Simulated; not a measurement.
# 1T-MnSe2 monolayer in a perpendicular field

Wanted: the out-of-plane response of the 1T-MnSe2 monolayer. A positive field points along +c.

Program: an electronic-structure code. Level of theory: plane-wave DFT, PBE-D3(BJ), built-in PAW. Results are calculated unless marked as measured.

This is a report of a sequence of runs, with most program output left out.

### Step 1. Starting point

The cell holds 3 atoms: 2 Se and 1 Mn. Cell: a = 3.490 Å, b = 3.490 Å, c = 36.761 Å, α = 90.0°, β = 90.0°, γ = 120.0°. Vacuum lies along c.

### Step 2. Relaxation

The starting cell is a guess, so the in-plane lattice and the atoms are relaxed first, with the slab cut off from its images along the normal.

input.yaml reads:

```yaml
crystal:
  lattice:
    - [3.49, 0.0, 0.0]
    - [-1.745, 3.0224286592, 0.0]
    - [0.0, 0.0, 36.7606346602]
  atoms:
    - { symbol: Se, position: [0.6666666667, 0.3333333333, 0.46109106] }
    - { symbol: Mn, position: [0.0, 0.0, 0.5], spin: 4.0 }
    - { symbol: Se, position: [0.3333333333, 0.6666666667, 0.53890894] }
  periodic: [true, true, false]
magnetization:
  spin_polarized: true
kpoints:
  mp_grid: { grid: [12, 12, 1] }
hamiltonian:
  xc: pbe
  dispersion: d3bj
scf:
  occupations: { method: fermi_dirac, width: 0.05 }
  convergence: { dr2_threshold: 1.0e-09 }
relax:
  f_tol: 0.004
  max_steps: 90
  cell: {}
output:
  write_potential: true
  write_density: true
  volumetric_format: npy
```

Command:

```sh
> dft run input.yaml --threads 4 --pin off --max-ram 6144MiB --backend cpu --events-out ev --progress --plain --runs-dir out
```

Wall time 33 s (4 threads of Intel Xeon 6975P-C (Granite Rapids), shared host); peak memory 1.1 GiB.

The steps of the relaxation:

| step | energy less that of the first step (eV) | largest force component (eV/Å) | volume (Å³) |
| --- | --- | --- | --- |
| 1 | 0.0000 | 0.0800 | 387.76 |
| 2 | -0.0080 | 0.0194 | 382.00 |
| 3 | -0.0123 | 0.1416 | 367.08 |
| 4 | -0.0137 | 0.1045 | 369.44 |
| 5 | -0.0147 | 0.0000 | 370.10 |
| 6* | -0.0143 | 0.0001 | 370.10 |

Relaxation steps marked * repeat the geometry before them on a plane-wave basis chosen anew for their cell, so energy and pressure can jump there.

The run keeps the 12 symmetry operations that it works with, so distortions that break them were not tested.

| cell as run | before | after | change |
| --- | --- | --- | --- |
| a (Å) | 3.490 | 3.410 | -2.3 % |
| b (Å) | 3.490 | 3.410 | -2.3 % |

The atoms that moved most (Å, along periodic axes as changes of fractional coordinates times the final cell, across vacuum about the mean position):

| atom | dx | dy | dz | length |
| --- | --- | --- | --- | --- |
| Se1 | 0.000 | 0.000 | -0.029 | 0.029 |
| Se3 | 0.000 | 0.000 | 0.029 | 0.029 |

The relaxed structure:

```xyz
3
Lattice="3.4096 0.0000 0.0000 -1.7048 2.9528 0.0000 0.0000 0.0000 36.7606" Properties=species:S:1:pos:R:3
Se    1.7048    0.9843   16.9207
Mn    0.0000    0.0000   18.3803
Se    0.0000    1.9685   19.8400
```

This step gave:

| Item | Value |
| --- | --- |
| energy at zero smearing | -14839.1430 eV |
| total moment | 2.685 μB |
| site moments | -0.06128, 2.676, -0.06128 μB |

Site moment by atom:

| atom | site moment (μB) |
| --- | --- |
| Se1 | -0.06 |
| Mn2 | 2.68 |
| Se3 | -0.06 |

The lattice constant a goes from 3.490 to 3.410 Å.

### Step 3. Single point, field 0

A sawtooth potential applies the field, turning back in the middle of the vacuum. With the dipole correction the typed value is the field outside the slab. The induced dipole is small, so the SCF threshold is tight.

The cell differs from the one that the last finished run ended in (c 36.761 → 20.919 Å).

input.yaml reads:

```yaml
crystal:
  lattice:
    - [3.4096000102, 0.0, 0.0]
    - [-1.7048000051, 2.9528002256, 0.0]
    - [0.0, 0.0, 20.9193174583]
  atoms:
    - { symbol: Se, position: [0.6666666667, 0.3333333333, 0.4302243617], spin: -0.06 }
    - { symbol: Mn, position: [0.0, 0.0, 0.5], spin: 2.68 }
    - { symbol: Se, position: [0.3333333333, 0.6666666667, 0.5697756383], spin: -0.06 }
magnetization:
  spin_polarized: true
kpoints:
  mp_grid: { grid: [18, 18, 1] }
  band_path:
    path: [[0, 0, 0], [0.5, 0, 0], [0.33333333, 0.33333333, 0], [0, 0, 0]]
    npoints: 16
hamiltonian:
  xc: pbe
  dispersion: d3bj
scf:
  occupations: { method: fermi_dirac, width: 0.05 }
  convergence: { dr2_threshold: 1.0e-10 }
efield:
  axis: 3
  dipole_correction: true
  ramp_position: 0.97
  ramp_width: 0.06
  amplitude: 0
output:
  dos: { projected: true, e_range: [-6, 5] }
  bader: true
  write_potential: true
  write_density: true
  volumetric_format: npy
  elf: true
```

The job ended after 15 s (4 threads; peak memory 0.94 GiB; 59 s of CPU time).

Numbers from this step:

| Item | Value |
| --- | --- |
| energy at zero smearing | -14839.1449 eV |
| total moment | 2.708 μB |
| site moments | -0.05837, 2.688, -0.05837 μB |
| work function, upper face | 5.037 eV |
| dipole along the normal | 8.55e-8 e·Å |

Running mean over a fixed 2.8 Å (it still follows the layers) of the planar mean; the ramp of the sawtooth is left out. Table of electron's electrostatic potential energy less the Fermi level by z:

| z (Å) | electron's electrostatic potential energy less the Fermi level (eV) |
| --- | --- |
| 2.91 | 5.04 |
| 3.34 | 5.04 |
| 3.78 | 5.04 |
| 4.07 | 5.04 |
| 4.50 | 5.04 |
| 4.94 | 5.03 |
| 5.38 | 5.03 |
| 5.81 | 5.01 |
| 6.10 | 4.97 |
| 6.54 | 4.79 |
| 6.97 | 4.12 |
| 7.41 | 2.81 |
| 7.84 | 1.31 |
| 8.28 | -0.302 |
| 8.57 | -1.48 |
| 9.01 | -3.60 |
| 9.44 | -5.64 |
| 9.88 | -6.58 |
| 10.31 | -6.80 |
| 10.60 | -6.80 |
| 11.04 | -6.58 |
| 11.48 | -5.64 |
| 11.91 | -3.60 |
| 12.35 | -1.48 |
| 12.64 | -0.302 |
| 13.07 | 1.31 |
| 13.51 | 2.81 |
| 13.95 | 4.12 |
| 14.38 | 4.79 |
| 14.82 | 4.97 |
| 15.11 | 5.01 |
| 15.54 | 5.03 |
| 15.98 | 5.03 |
| 16.42 | 5.04 |
| 16.85 | 5.04 |
| 17.14 | 5.04 |
| 17.58 | 5.04 |
| 18.01 | 5.04 |

The density of states has structure finer than the step of the table below, so its rows give means over 0.2 eV, whole bins alone (the curve runs from -6 to 1.99 eV). Peaks (eV: height): total -4.90: 7.00, -3.63: 12.0, -2.53: 7.13, -2.31: 6.61, 1.00: 9.01, 1.09: 7.18, 1.25: 12.5; up -4.90: 6.29, -4.57: 3.99, -3.90: 4.76, -3.63: 11.6, -2.31: 4.30, -2.03: 3.46, 1.36: 4.77; down -4.65: 3.30, -3.46: 3.39, -2.53: 5.75, 0.31: 2.99, 1.00: 8.06, 1.09: 6.19, 1.25: 10.8.

The density of states by energy, zero at the Fermi level; means over each step; values in states/eV a cell:

| energy (eV) | total | up | down |
| --- | --- | --- | --- |
| -5.8 | 0.753 | 0.489 | 0.264 |
| -5.6 | 1.02 | 0.566 | 0.457 |
| -5.4 | 1.44 | 0.950 | 0.488 |
| -5.2 | 1.35 | 0.768 | 0.579 |
| -5.0 | 2.78 | 1.97 | 0.812 |
| -4.8 | 3.88 | 2.40 | 1.48 |
| -4.6 | 3.74 | 1.50 | 2.25 |
| -4.4 | 2.03 | 0.502 | 1.53 |
| -4.2 | 1.79 | 0.973 | 0.812 |
| -4.0 | 2.88 | 2.44 | 0.439 |
| -3.8 | 1.21 | 0.821 | 0.392 |
| -3.6 | 4.73 | 4.22 | 0.516 |
| -3.4 | 3.43 | 1.64 | 1.79 |
| -3.2 | 2.64 | 1.18 | 1.46 |
| -3.0 | 3.19 | 1.29 | 1.90 |
| -2.8 | 4.01 | 2.03 | 1.97 |
| -2.6 | 4.90 | 1.75 | 3.15 |
| -2.4 | 3.84 | 2.44 | 1.40 |
| -2.2 | 3.93 | 2.51 | 1.43 |
| -2.0 | 3.05 | 1.99 | 1.06 |
| -1.8 | 2.77 | 1.76 | 1.01 |
| -1.6 | 2.77 | 1.46 | 1.31 |
| -1.4 | 3.67 | 2.46 | 1.21 |
| -1.2 | 3.08 | 2.16 | 0.926 |
| -1.0 | 1.43 | 0.970 | 0.459 |
| -0.8 | 1.04 | 0.771 | 0.269 |
| -0.6 | 0.830 | 0.645 | 0.186 |
| -0.4 | 0.594 | 0.446 | 0.148 |
| -0.2 | 0.771 | 0.360 | 0.411 |
| 0.0 | 1.12 | 0.281 | 0.840 |
| 0.2 | 1.61 | 0.277 | 1.34 |
| 0.4 | 2.06 | 0.683 | 1.37 |
| 0.6 | 2.14 | 1.23 | 0.909 |
| 0.8 | 2.06 | 1.38 | 0.682 |
| 1.0 | 6.27 | 1.01 | 5.26 |
| 1.2 | 5.47 | 1.43 | 4.04 |
| 1.4 | 2.22 | 2.21 | 0.0173 |
| 1.6 | 2.23 | 1.31 | 0.915 |
| 1.8 | 2.58 | 0.640 | 1.94 |

Projected DOS per atom over height of the atomic layer and energy from the Fermi level. Layers: Se Mn Se from below.

Ten even steps from '0' (0.17 states/eV) to '9' (4.56 states/eV), each cell a mean:
```
020
111
191
020
020
010
000
000
101
212
121
141
242
131
121
131
121
101
313
101
000
000
```
Columns: height of the atomic layer (Å) from 9 to 11.9; rows upwards: energy from the Fermi level (eV) from -5.96 to 1.96.

Projected DOS per atom, spin up over height of the atomic layer and energy from the Fermi level. Layers: Se Mn Se from below.

Ten even steps from '_' (0.04 states/eV) to '@' (1.96 states/eV), each cell a mean:
```
..__..
::::::
......
..::..
______
______
______
..__..
::::::
::==::
..==..
..@@..
..**..
..++..
..--..
::%%::
::++::
__..__
--::--
......
......
______
```
Columns: height of the atomic layer (Å) from 9 to 11.9; rows upwards: energy from the Fermi level (eV) from -5.96 to 1.96.

Projected DOS per atom, spin down over height of the atomic layer and energy from the Fermi level. Layers: Se Mn Se from below.

Values in states/eV, 22 rows by 3 columns, each cell a mean:
```
0.31 0.95 0.31
0.04 0.26 0.04
0.38 4.15 0.38
0.08 0.70 0.08
0.09 1.20 0.09
0.05 0.71 0.05
0.03 0.12 0.03
0.07 0.10 0.07
0.30 0.11 0.30
0.53 0.17 0.53
0.43 0.18 0.43
0.55 0.24 0.55
0.71 0.93 0.71
0.62 0.67 0.62
0.60 0.35 0.60
0.23 0.15 0.23
0.18 0.10 0.18
0.56 0.21 0.56
0.83 0.22 0.83
0.30 0.15 0.30
0.19 0.10 0.19
0.08 0.05 0.08
```
Columns: height of the atomic layer (Å) from 9 to 11.9; rows upwards: energy from the Fermi level (eV) from -5.96 to 1.96.

Deep bands are left out, so band numbers here count from the lowest band kept and differ from the log's. Electronic bands along the path, in eV, zero at the Fermi level; # counts the bands kept:

| point | up #8 | up #9 | up #10 | up #11 | down #5 | down #6 | down #7 | down #8 |
| --- | --- | --- | --- | --- | --- | --- | --- | --- |
| Γ | 0.52 | 0.52 | 2.19 | 2.19 | 0.08 | 0.08 | 0.46 | 0.46 |
| halfway | -1.15 | -0.25 | 0.57 | 1.80 | -1.31 | -1.13 | 0.05 | 1.13 |
| M | -1.79 | -1.51 | 1.38 | 1.70 | -2.32 | -1.50 | -0.24 | 0.90 |
| halfway | -1.73 | -1.46 | 0.80 | 1.26 | -2.55 | -2.40 | 0.44 | 0.98 |
| K | -1.52 | -1.52 | 0.78 | 0.78 | -2.57 | -2.57 | 0.80 | 1.08 |
| halfway | -1.21 | -0.68 | 0.77 | 1.19 | -2.11 | -1.31 | 0.44 | 0.98 |
| Γ | 0.52 | 0.52 | 2.19 | 2.19 | 0.08 | 0.08 | 0.46 | 0.46 |

Spin density in the ca plane at fractional y = 0.000, with atoms of Mn within 0.2 Å of it.

Ten even steps from '0' (0.0 e/Å³) to '9' (4.5 e/Å³), each cell a mean:
```
00000000000000000000000264100000000000000000
00000000000000000000000011000000000000000000
00000000000000000000000000000000000000000000
00000000000000000000000000000000000000000000
00000000000000000000000000000000000000000000
00000000000000000000000000000000000000000000
00000000000000000000000000000000000000000000
00000000000000000000000132000000000000000000
00000000000000000000000497200000000000000000
```
Columns run along c (16.0 Å, from fractional 0.08 to 0.85 of the cell), rows up along a (3.4 Å). Atoms in or near the plane, at fractional coordinates: Mn at (0.50, 0.00).

Valence density in the ca plane at fractional y = 0.000, with atoms of Mn within 0.2 Å of it. It is the smooth field of the valence electrons, not physical close to the nuclei.

Values in units of 1e0 e/Å³, 5 rows by 16 columns, each cell a mean:
```
0.0 0.0 0.0 0.0 0.0 0.0 0.0 0.2 4.5 4.5 0.2 0.0 0.0 0.0 0.0 0.0
0.0 0.0 0.0 0.0 0.0 0.0 0.1 0.3 0.3 0.3 0.3 0.1 0.0 0.0 0.0 0.0
0.0 0.0 0.0 0.0 0.0 0.0 0.1 0.4 0.3 0.3 0.4 0.1 0.0 0.0 0.0 0.0
0.0 0.0 0.0 0.0 0.0 0.0 0.1 0.3 0.6 0.6 0.3 0.1 0.0 0.0 0.0 0.0
0.0 0.0 0.0 0.0 0.0 0.0 0.0 0.1 7.1 7.1 0.1 0.0 0.0 0.0 0.0 0.0
```
Columns run along c (16.0 Å, from fractional 0.08 to 0.85 of the cell), rows up along a (3.4 Å). Atoms in or near the plane, at fractional coordinates: Mn at (0.50, 0.00).

ELF in the ca plane at fractional y = 0.000, with atoms of Mn within 0.2 Å of it. It is the smooth field of the valence electrons, not physical close to the nuclei.

Ten even steps from '0' (0.00) to '9' (0.87), each cell a mean:
```
00000000000000000001112698411100000000000000
00000000000000000123442344234421000000000000
00000000000000002456775211367765310000000000
00000000000000014678877423578887521000000000
00000000000000024788877423678887631000000000
00000000000000013577776312577776420000000000
00000000000000001245653222256543100000000000
00000000000000000012222476322210000000000000
00000000000000000000113799511100000000000000
```
Columns run along c (16.0 Å, from fractional 0.08 to 0.85 of the cell), rows up along a (3.4 Å). Atoms in or near the plane, at fractional coordinates: Mn at (0.50, 0.00).

The work function of the upper face is 5.04 eV.

### Step 4. Single point, field 0.1 V/Å

Changes to input.yaml since step 3:

```diff
@@ -27,6 +27,4 @@
   ramp_width: 0.06
-  amplitude: 0
+  amplitude: 0.1
 output:
-  dos: { projected: true, e_range: [-6, 5] }
-  bader: true
   write_potential: true
@@ -34,2 +32 @@
   volumetric_format: npy
-  elf: true
```

Wall time 11 s (4 threads); peak memory 0.95 GiB.

The dipole is 0.0292 e·Å.

### Step 5. Single point, field -0.1 V/Å

Changes to input.yaml since step 4:

```diff
@@ -27,3 +27,3 @@
   ramp_width: 0.06
-  amplitude: 0.1
+  amplitude: -0.1
 output:
```

Wall time 10 s (4 threads); peak memory 0.96 GiB.

The dipole is -0.0292 e·Å.

### Step 6. Single point, field 0.5 V/Å

Changes to input.yaml since step 5:

```diff
@@ -27,3 +27,3 @@
   ramp_width: 0.06
-  amplitude: -0.1
+  amplitude: 0.5
 output:
```

Wall time 12 s (4 threads); peak memory 0.96 GiB; 44 s of CPU time.

The dipole is 0.146 e·Å.

### Step 7. Single point, field -0.3 V/Å

Changes to input.yaml since step 6:

```diff
@@ -27,4 +27,6 @@
   ramp_width: 0.06
-  amplitude: 0.5
+  amplitude: -0.3
 output:
+  dos: { projected: true, e_range: [-6, 5] }
+  bader: true
   write_potential: true
@@ -32 +34,2 @@
   volumetric_format: npy
+  elf: true
```

Elapsed: 16 s, on 4 threads; peak memory 0.95 GiB.

The dipole is -0.0878 e·Å.

### Step 8. Response, atoms held

This step: plane-wave DFT, PBE-D3(BJ), built-in PAW; response to a field along the normal, atoms held.

The dipoles give the slope, and the difference of two potentials shows where the field is screened.

Numbers from this step:

```yaml
equivalent_conductor_thickness_p_eps_0ae: 5.257 Å
distance_between_the_outer_atoms: 2.919 Å
```

Dipole of the cell against applied field:

| applied field (V/Å) | dipole of the cell (e·Å) |
| --- | --- |
| -0.300 | -0.0878 |
| -0.100 | -0.0292 |
| 0.000 | 0 |
| 0.100 | 0.0292 |
| 0.500 | 0.146 |

The total moment stays at 2.71 μB for applied field from -0.3 to 0.5 V/Å.

Local field over the applied field, running mean. From the potentials at -0.1 and 0.1 V/Å; running mean over 2.5 Å. The local field over applied field by z:

z (Å), local field over applied field and a bar:
```
      4.5      0.998 ##############################
      5.0      0.995 ##############################
      5.5      0.985 ##############################
      6.0      0.960 #############################
      6.5      0.900 ###########################
      7.0      0.784 #######################
      7.5      0.621 ###################
      8.0      0.443 #############
      8.5      0.268 ########
      9.0      0.130 ####
      9.5      0.055 #
     10.0      0.022 
     10.5      0.010 
     11.0      0.026 
     11.5      0.063 ##
     12.0      0.148 ####
     12.5      0.294 #########
     13.0      0.472 ##############
     13.5      0.649 ###################
     14.0      0.806 ########################
     14.5      0.913 ###########################
     15.0      0.965 #############################
     15.5      0.987 ##############################
     16.0      0.996 ##############################
     16.5      0.999 ##############################
```

Electrons, planar mean, per unit field. Table of induced electron density by z:

| z (Å) | induced electron density (e/Å³ per V/Å) |
| --- | --- |
| 4.07 | 2.8e-6 |
| 4.50 | 7.5e-6 |
| 4.94 | 2.0e-5 |
| 5.38 | 5.2e-5 |
| 5.81 | 1.3e-4 |
| 6.25 | 3.1e-4 |
| 6.68 | 7.1e-4 |
| 7.12 | 0.00153 |
| 7.55 | 0.00281 |
| 7.99 | 0.00357 |
| 8.43 | 0.00203 |
| 8.86 | 9.2e-4 |
| 9.30 | 7.8e-4 |
| 9.73 | -1.9e-4 |
| 10.17 | -5.2e-4 |
| 10.75 | 5.2e-4 |
| 11.19 | 1.9e-4 |
| 11.62 | -7.8e-4 |
| 12.06 | -9.2e-4 |
| 12.49 | -0.00203 |
| 12.93 | -0.00357 |
| 13.37 | -0.00281 |
| 13.80 | -0.00153 |
| 14.24 | -7.1e-4 |
| 14.67 | -3.1e-4 |
| 15.11 | -1.3e-4 |
| 15.54 | -5.2e-5 |
| 15.98 | -2.0e-5 |
| 16.42 | -7.5e-6 |
| 16.85 | -2.8e-6 |

By hand: between -0.1 and 0.1 V/Å the dipole changes by 0.05850 e·Å, a slope of 0.2925 e·Å²/V. A perfect conductor of thickness t has p = ε₀AEt, so t = 180.95 × 0.2925 / 10.068 = 5.26 Å (e/ε₀ = 180.95 V·Å, A in Å²).

The induced dipole is that of a conductor 5.26 Å thick.

### Step 9. Relaxing in the field, field 0.1 V/Å

This step: plane-wave DFT, PBE-D3(BJ), built-in PAW.

Now the atoms may follow the field. A weak field makes forces of meV/Å to tens of meV/Å, so the force tolerance is set well below the usual one.

input.yaml, the sections that differ from step 7:

```yaml
kpoints:
  mp_grid: { grid: [12, 12, 1] }
efield:
  axis: 3
  dipole_correction: true
  ramp_position: 0.97
  ramp_width: 0.06
  amplitude: 0.1
relax:
  f_tol: 0.001
  max_steps: 60
output:
  write_potential: true
  write_density: true
  volumetric_format: npy
# crystal, magnetization, hamiltonian, scf: as in step 7
```

Elapsed: 10 s, on 4 threads; peak memory 0.74 GiB; 36 s of CPU time.

Hardly anything moved in the relaxation; the energy changed by under 0.2 meV an atom.

Numbers from this step:

| Quantity | Value |
| --- | --- |
| energy at zero smearing | -14839.1454 eV |
| total moment | 2.685 μB |
| site moments | -0.06055, 2.676, -0.06203 μB |
| dipole along the normal | 0.02927 e·Å |

The relaxation took 3 steps and lowered the energy by 1.7e-6 eV; the largest force on the free atoms ends at 1.2e-4 eV/Å.

The dipole is 0.0293 e·Å.

### Step 10. Field on, atoms free, field -0.1 V/Å

The opposite sign, again from the field-free geometry; the difference of the two cancels what relaxes without a field.

Changes to input.yaml since step 9:

```diff
@@ -24,3 +24,3 @@
   ramp_width: 0.06
-  amplitude: 0.1
+  amplitude: -0.1
 relax:
```

Run time: 9.1 s. Hardware: 4 threads; peak memory 0.72 GiB; 34 s of CPU time.

No atom moved by 0.005 Å in the relaxation.

Numbers from this step:

```
site moments            : -0.06203, 2.676, -0.06055 μB
dipole along the normal : -0.02927 e·Å
```

The relaxation took 3 steps and lowered the energy by 1.7e-6 eV; the largest force on the free atoms ends at 1.2e-4 eV/Å.

The dipole is -0.0293 e·Å.

### Step 11. Response, atoms relaxed

This step: plane-wave DFT, PBE-D3(BJ), built-in PAW; response to a field along the normal, atoms relaxed.

The same analysis on the two relaxed runs holds the ionic part too; their mesh is coarser, so small differences from the held value can come from that.

This step gave:

```yaml
equivalent_conductor_thickness_p_eps_0ae: 5.261 Å
```

(Part 1 of 2 ends here.)

[Logs are printed without paths, hosts, clocks, repeated set-up lines and the standing remarks that a program may print on its own settings, such as how far it seeks lower states.]

[Hosts, paths, dates, database ids (printed as entryN), source tags and the programs' standing remarks are cut or masked in the printed files.]

[Maps of the electrostatic potential energy from the program leave out the sawtooth potential of an applied field or a dipole correction, so their vacuum need not be flat; planar profiles and work functions include it.]

[The density of states shown here was stored with 400 of the rows of the run's finer table, so its peaks can read low, often by over a quarter, or be missed, and its means over a window can be off by a tenth or more.]
